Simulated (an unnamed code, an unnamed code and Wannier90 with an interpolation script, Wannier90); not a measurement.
## Germanium (Fd-3m, 2 atoms a cell): what limits a Wannier interpolation of GW

Wanted: errors and cost of interpolated bands of Germanium (Fd-3m, 2 atoms a cell) under coarser or faulty settings.

Method: maximally localised Wannier functions from the overlaps of r2SCAN states (plane waves, PAW), in Wannier90 4.0.3.

### Step 1. Starting point

Symmetry: Fd-3m, No. 227, cubic system. The conventional cell has a = 5.658 Å, b = 5.658 Å, c = 5.658 Å, α = 90.00°, β = 90.00°, γ = 90.00°. Nearest to Ge lie 4 Ge at 2.45 Å.

The cell and positions come from the Crystallography Open Database and are kept as given unless a step says otherwise.

### Step 2. Wannier model on 16×16×16, by Wannier90

Localised functions give a small Hamiltonian that interpolates between mesh points at no cost.

File w.win:

```
num_iter = 1200
conv_tol = 1.0e-8
conv_window = 5
dis_num_iter = 4000
dis_conv_tol = 1.0e-8
dis_mix_ratio = 0.7
write_hr = true
use_ws_distance = false
num_print_cycles = 50
! dft wannier90 interface
! projections by site (counted from 0) and shell: 0 4S, 1 4S, 0 4P, 1 4P
! states of the run's bands (counted from 1): 1-22
num_bands = 22
num_wann  = 8
dis_win_min = -5.07
dis_win_max = 19.51
dis_froz_min = -5.07
dis_froz_max = 11.02
guiding_centres = true

begin unit_cell_cart
Ang
                      0.0                  2.82891                  2.82891
                  2.82891                      0.0                  2.82891
                  2.82891                  2.82891                      0.0
end unit_cell_cart

begin atoms_frac
Ge                       0.5                      0.5                      0.5
Ge                      0.75                     0.75                     0.75
end atoms_frac

mp_grid = 16 16 16

[... the mesh's points ...]
```

Run with:

```
$ OMP_NUM_THREADS=1 mpirun -n 8 wannier90.x w > wannier90.x.log
```

Numbers of over 12 decimals in the logs are rounded to 6 here.

Log:

```text
TEM
                                    ------

                              Lattice Vectors (Ang)
                    a_1     0.000000   2.828910   2.828910
                    a_2     2.828910   0.000000   2.828910
                    a_3     2.828910   2.828910   0.000000

                   Unit Cell Volume:      45.27802  (Ang^3)

                        Reciprocal-Space Vectors (Ang^-1)
                    b_1    -1.110531   1.110531   1.110531
                    b_2     1.110531  -1.110531   1.110531
                    b_3     1.110531   1.110531  -1.110531

 *----------------------------------------------------------------------------*
 |   Site       Fractional Coordinate          Cartesian Coordinate (Ang)     |
 +----------------------------------------------------------------------------+
 | ge   1   0.50000   0.50000   0.50000   |    2.82891   2.82891   2.82891    |
 | ge   2   0.75000   0.75000   0.75000   |    4.24336   4.24336   4.24336    |
 *----------------------------------------------------------------------------*
                                ------------
                                K-POINT GRID
                                ------------

             Grid size = 16 x 16 x 16      Total points = 4096

 *---------------------------------- MAIN ------------------------------------*
 |  Number of Wannier Functions               :                 8             |
 |  Number of Objective Wannier Functions     :                 8             |
 |  Number of input Bloch states              :                22             |
 |  Output verbosity (1=low, 5=high)          :                 1             |
 |  Timing Level (1=low, 5=high)              :                 1             |
 |  Optimisation (0=memory, 3=speed)          :                 3             |
 |  Length Unit                               :               Ang             |
 |  Post-processing setup (write *.nnkp)      :                 F             |
 |  Using Gamma-only branch of algorithms     :                 F             |
 *----------------------------------------------------------------------------*
 *------------------------------- WANNIERISE ---------------------------------*
 |  Total number of iterations                :              1200             |
 |  Number of CG steps before reset           :                 5             |
 |  Trial step length for line search         :             2.000             |
 |  Convergence tolerence                     :         0.100E-07             |
 |  Convergence window                        :                 5             |
 |  Iterations between writing output         :                50             |
 |  Iterations between backing up to disk     :               100             |
 |  Write r^2_nm to file                      :                 F             |
[...]
Sum of centres and spreads ( 28.289100, 28.289100, 28.289100 )    28.52300303

      0     0.285E+02     0.0000000000       28.5230030301       4.03  <-- CONV
        O_D=      0.2179295 O_OD=      8.5427827 O_TOT=     28.5230030 <-- SPRD
 ------------------------------------------------------------------------------
 Cycle:      1
[...]
Sum of centres and spreads ( 28.289100, 28.289100, 28.289100 )    28.18525529

      1    -0.338E+00     0.1977009668       28.1852552936       4.09  <-- CONV
        O_D=      0.1897641 O_OD=      8.2332004 O_TOT=     28.1852553 <-- SPRD
 Delta: O_D= -0.2816544E-01 O_OD= -0.3095823E+00 O_TOT= -0.3377477E+00 <-- DLTA
 ------------------------------------------------------------------------------
 Cycle:     50
[...]
Sum of centres and spreads ( 28.289100, 28.289100, 28.289100 )    26.36586550

     50    -0.356E-04     0.0026409489       26.3658655034       6.51  <-- CONV
        O_D=      0.1581393 O_OD=      6.4454354 O_TOT=     26.3658655 <-- SPRD
 Delta: O_D= -0.8763406E-05 O_OD= -0.2685050E-04 O_TOT= -0.3561390E-04 <-- DLTA
 ------------------------------------------------------------------------------
 Cycle:    100
[...]
Sum of centres and spreads ( 28.289100, 28.289100, 28.289100 )    26.36566466

    100    -0.618E-07     0.0000792852       26.3656646627       8.74  <-- CONV
        O_D=      0.1582594 O_OD=      6.4451144 O_TOT=     26.3656647 <-- SPRD
 Delta: O_D=  0.4675168E-06 O_OD= -0.5292843E-06 O_TOT= -0.6176749E-07 <-- DLTA
 ------------------------------------------------------------------------------

             <<<     Delta < 1.000E-08  over  5 iterations     >>>
             <<< Wannierisation convergence criteria satisfied >>>

 Final State
[...]
WF centre and spread    7  (  4.243365,  4.243365,  4.243365 )     3.84500702
  WF centre and spread    8  (  4.243365,  4.243365,  4.243365 )     3.84500702
  Sum of centres and spreads ( 28.289100, 28.289100, 28.289100 )    26.36566412

         Spreads (Ang^2)       Omega I      =    19.762290870
        ================       Omega D      =     0.158263520
                               Omega OD     =     6.445109730
    Final Spread (Ang^2)       Omega Total  =    26.365664120
 ------------------------------------------------------------------------------

 Writing checkpoint file w.chk... done

 *---------------------------------------------------------------------------*
 |                               PLOTTING                                    |
 *---------------------------------------------------------------------------*

 All done: wannier90 exiting
```

Hardware: 8 MPI ranks of Arm Neoverse V2, shared host.

Numbers from this step:

```yaml
gauge_invariant_spread: 19.76 Å²
diagonal_spread: 0.1583 Å²
off_diagonal_spread: 6.445 Å²
total_spread: 26.37 Å²
disentanglement_steps: 163
r_m_s_interpolation_error: 0.001078 eV
r_m_s_error_near_the_gap: 0.001689 eV
```

Near the gap the model misses directly solved bands by 1.7 meV r.m.s. and by 10 meV at most in the window tested. This tests the starting bands, not the corrections carried with them.

### Step 3. Wannier model on 16×16×16, by the program's own minimiser

This step: maximally localised Wannier functions, r2SCAN, plane waves, PAW.

File input.yaml:

```yaml
crystal:
  lattice:
    - [0.0, 2.82891, 2.82891]
    - [2.82891, 0.0, 2.82891]
    - [2.82891, 2.82891, 0.0]
  atoms:
    - { symbol: Ge, position: [0.5, 0.5, 0.5] }
    - { symbol: Ge, position: [0.75, 0.75, 0.75] }
kpoints:
  mp_grid: { grid: [8, 8, 8] }
hamiltonian:
  xc: r2scan
scf:
  occupations: { method: fixed }
  n_extra_bands: 30
output:
  wannier:
    kmesh: [16, 16, 16]
    projections: [{ species: Ge, l: s, shell: 4 }, { species: Ge, l: p, shell: 4 }]
    minimise: true
    write_hr: true
    seedname: w
    conv_tol: 1.0e-06
    max_iter: 20000
    stability_check: false
    disentanglement:
      window: [-5.07, 19.51]
      frozen_window: [-5.07, 11.02]
      conv_tol: 1.0e-08
```

Run with:

```
$ dft run input.yaml --threads 12 --pin off --max-ram 22118MiB --backend cpu --events-out ev --progress --plain --runs-dir out
```

Log:

```text
scf.n_extra_bands = 30 over 14 filled bands (N_el = 28.0): the run solves 44 bands
Engine: dft, aarch64-unknown-linux-gnu
Pseudopotentials: kind: paw
Pseudopotential: Ge, paw, valence charge 14, recommended cutoff 500 eV (meta_gga), Ge.paw
Functional definition: r2SCAN
  parameter k0 = 0.174
  parameter k1 = 0.065
  parameter a1 = 4.9479
  exchange = r2scan_x(k0 = k0, k1 = k1, a1 = a1)
  correlation = r2scan_c
Crystal: 2 atoms, lattice volume = 45.278 Å³
Basis set: ecut = 500 eV, 1139 PW (Γ), exchange–correlation on 120×120×120 points (64 copies of the dense FFT grid, shifted against one another)
Bands: 44, of which v1, the nominal top of the filled ones, is band 14 counted from 1 (13 counted from 0)
Symmetry: 48 space group operations
Space group: Fd-3m (ITA 227), of the structure as read, at distance tolerance 3.6e-5 Å
k-points: 29 of 512
Non-local potential: Ge, projectors of the file, l = 0: 2, l = 1: 2, l = 2: 3, l = 3: 1
PAW form: soft (Blöchl's): semilocal exchange-correlation on the pseudo side does not see the compensation charge
PAW frozen core: Ge, regenerated for the run's functional (the file was generated under x = pbe(κ = 0.804, μ = 0.219515), c = pbe(β = 0.066725))
PAW one-centre angular grid: Ge, 590 points (default); XC on 160 Gauss nodes
Initial density: superposition of atomic densities (neutral atoms: chi_scale 0, normalization atom), corrected by the library's trained network
Initial wavefunctions: pseudopotential atomic-orbital guess
Functional: x = r2scan, c = r2scan; τ floored in thin density (d = 2e-4 eV/Å³)
[...]
NSCF: frozen V_eff on 148 k-points
the Wannier pass solved 148 of the 4096 points of its mesh, and has the states at the others by symmetry: states obtained by the crystal's operations at points that were solved too leave a residual of 7.52e-13 eV (read by the count's bands and the next), within 4.76e-6 eV
SCF converged after 6 iterations
Free energy (F): -8605.804477 eV
Harris-Foulkes:  -8605.804477 eV  (|F-HF|=1.06e-9)
Internal energy: -8605.804477 eV  (E = F + TS)
E sigma→0 (E₀):  -8605.804477 eV
Fermi energy:    8.379685 eV
--- Per-component energies (eV) ---
  E_band       = -317.643791
  E_kinetic    = 222.236919
  E_local      = -4944.198651  (includes V_loc(G=0)·N_el)
  E_nonlocal   = 840.136746
  E_hartree    = 2172.008218
  E_xc         = -138.312004
  E_vxc        = -135.960016  (∫ρ·V_xc dr)
  E_paw        = -4068.369505  (= ΣΔE_a)
  E_vpaw       = -651.503313  (= ΣTr[D̂ρ^β])
  E_aug_tail   = 0.000039  (compensation charges beyond the density's cutoff)
  E_vtau       = 7.627643  (kinetic-family band-sum trace: ∫τ·v_τ [+ j·A + Jᵃ·Aᵃ] dr)
  E_ewald      = -2687.134708
  E_core_change = -2.171532  (= ΣΔE_core)
  E_smearing   = -0.000000  (= −TS)
  E_closure    = 0.000000  (closes the sum)
  Σ components = -8605.804477   (vs F -8605.804477, Δ=0.00e0)
--- Band table (eV; the first three rows and the last of 29) ---
  k-point 0: bands = [... 10 lower, -4.9196, 8.3797, 8.3797, 8.3797, 8.8236, 11.1056, 11.1056, 11.1056, ... 26 higher]
  k-point 1: bands = [... 10 lower, -4.7198, 6.0476, 8.0281, 8.0281, 9.7127, 11.5774, 11.5774, 12.1754, ... 26 higher]
  k-point 2: bands = [... 10 lower, -4.1399, 3.5514, 7.4507, 7.4507, 9.3378, 12.2495, 12.2495, 14.4897, ... 26 higher]
  k-point 28: bands = [... 10 lower, -0.7279, -0.7279, 4.3263, 4.3263, 13.0817, 13.0817, 13.4439, 13.4439, ... 26 higher]
Wannier search: line search 1 of at most 20000: gauge-dependent spread (as the search counts it) 8.4226098 Å², largest recent change 3.4e-1 Å² against conv_tol 1.0e-6 Å², 0 stops escaped
```

The job ended after 20 s (12 threads; peak memory 4.2 GiB; 96 s of CPU time).

Numbers from this step:

| Quantity | Value |
| --- | --- |
| gauge-invariant spread | 19.76 Å² |
| diagonal spread | 0.1583 Å² |
| off-diagonal spread | 6.445 Å² |
| total spread | 26.37 Å² |
| least projectability | 0.1032 |
| localisation steps | 89 |
| disentanglement steps | 151 |
| r.m.s. interpolation error | 0.001072 eV |
| r.m.s. error near the gap | 0.001681 eV |

Near the gap the model misses directly solved bands by 1.7 meV r.m.s. and by 10 meV at most in the window tested. This tests the starting bands, not the corrections carried with them.

Frozen up to 2.64 eV; above it the model need not follow the bands. The electronic bands at the labelled points (eV, zero at the valence-band top; v1 is the highest filled band, c1 the lowest empty one):

| point | v4 | v3 | v2 | v1 | c1 | c2 | c3 | c4 |
| --- | --- | --- | --- | --- | --- | --- | --- | --- |
| Γ | -13.30 | 0.00 | 0.00 | 0.00 | 0.44 | 2.73 | 2.73 | 2.73 |
| halfway | -12.24 | -4.80 | -2.13 | -2.13 | 1.23 | 3.11 | 6.20 | 6.20 |
| X | -9.21 | -9.21 | -3.22 | -3.22 | 0.98 | 0.98 | 10.13 | 10.13 |
| halfway | -9.31 | -9.05 | -3.80 | -3.11 | 1.09 | 2.09 | 9.18 | 9.32 |
| U | -9.71 | -8.59 | -4.50 | -2.76 | 1.41 | 4.65 | 7.74 | 7.84 |
| jump to K | -9.71 | -8.59 | -4.50 | -2.76 | 1.41 | 4.65 | 7.74 | 7.84 |
| halfway | -12.14 | -5.34 | -3.02 | -0.93 | 2.30 | 4.07 | 4.74 | 5.57 |
| Γ | -13.30 | 0.00 | 0.00 | 0.00 | 0.44 | 2.73 | 2.73 | 2.73 |
| halfway | -12.52 | -4.83 | -0.93 | -0.93 | 0.96 | 3.89 | 3.89 | 6.47 |
| L | -11.10 | -7.86 | -1.48 | -1.48 | 0.46 | 4.00 | 4.00 | 7.68 |
| halfway | -10.56 | -7.91 | -3.84 | -2.42 | 2.70 | 3.70 | 6.19 | 7.44 |
| W | -9.11 | -9.11 | -4.05 | -4.05 | 4.70 | 4.70 | 5.06 | 5.06 |
| halfway | -9.16 | -9.16 | -3.69 | -3.69 | 2.20 | 2.20 | 8.12 | 8.12 |
| X | -9.21 | -9.21 | -3.22 | -3.22 | 0.98 | 0.98 | 10.13 | 10.13 |

The same for Kohn-Sham, solved directly:

| point | v4 | v3 | v2 | v1 | c1 | c2 | c3 | c4 |
| --- | --- | --- | --- | --- | --- | --- | --- | --- |
| Γ | -13.30 | 0.00 | 0.00 | 0.00 | 0.44 | 2.73 | 2.73 | 2.73 |
| X | -9.21 | -9.21 | -3.22 | -3.22 | 0.98 | 0.98 | 10.13 | 10.13 |
| U | -9.71 | -8.59 | -4.50 | -2.76 | 1.41 | 4.43 | 7.74 | 7.84 |
| K | -9.71 | -8.59 | -4.50 | -2.76 | 1.41 | 4.43 | 7.74 | 7.84 |
| Γ | -13.30 | 0.00 | 0.00 | 0.00 | 0.44 | 2.73 | 2.73 | 2.73 |
| L | -11.10 | -7.86 | -1.48 | -1.48 | 0.46 | 4.00 | 4.00 | 7.68 |
| W | -9.11 | -9.11 | -4.05 | -4.05 | 4.70 | 4.70 | 5.06 | 5.06 |
| X | -9.21 | -9.21 | -3.22 | -3.22 | 0.98 | 0.98 | 10.13 | 10.13 |

The first set of electronic bands as a text plot (rows in eV, shown from -8.0 to 2.7 only):

```
    2.5 |+++    +              ++     ++              +      +
    2.1 |  ++    +     +    +++  +++                 +
    1.6 |    ++   ++      ++        +               +         +
    1.2 | +    ++   ++++++           +  +++++      +           ++
    0.7 |        ++++                        +++  +
    0.3 |+                            ++        ++
   -0.2 |**                       ********
   -0.6 | **                     *  *   * **
   -1.1 |   *                   *    *      ***
   -1.5 |    **              ***  **           *****
   -2.0 |  *   *            *       *    *          **
   -2.4 |       *          *     *                 *  *
   -2.9 |   *    ***    ***     *         *         *  *
   -3.3 |           ****          **                 *  *      **
   -3.8 |    **        *       *           *          *  *  ***
   -4.2 |               **   **  *                     *****
   -4.6 |      *          ***               *
   -5.1 |
   -5.5 |       *               *            *
   -6.0 |                      *
   -6.4 |                                     *
   -6.9 |        *           **
   -7.3 |                                      *
   -7.8 |         **        *                   *******
         Γ           X  U|K            Γ         L        W     X
```

(Part 1 of 3 ends here.)

[Paths, hosts, dates, memory and timing lines, banners, echoed tables and standing remarks are left out of the program output.]

[Logs are printed without paths, hosts, clocks, repeated set-up lines and the standing remarks that a program may print on its own settings, such as how far it seeks lower states.]

[Runs of the session that timed out or met a known fault of the program may be left out.]

[Hosts, paths, dates, database ids (printed as entryN), source tags and the programs' standing remarks are cut or masked in the printed files.]
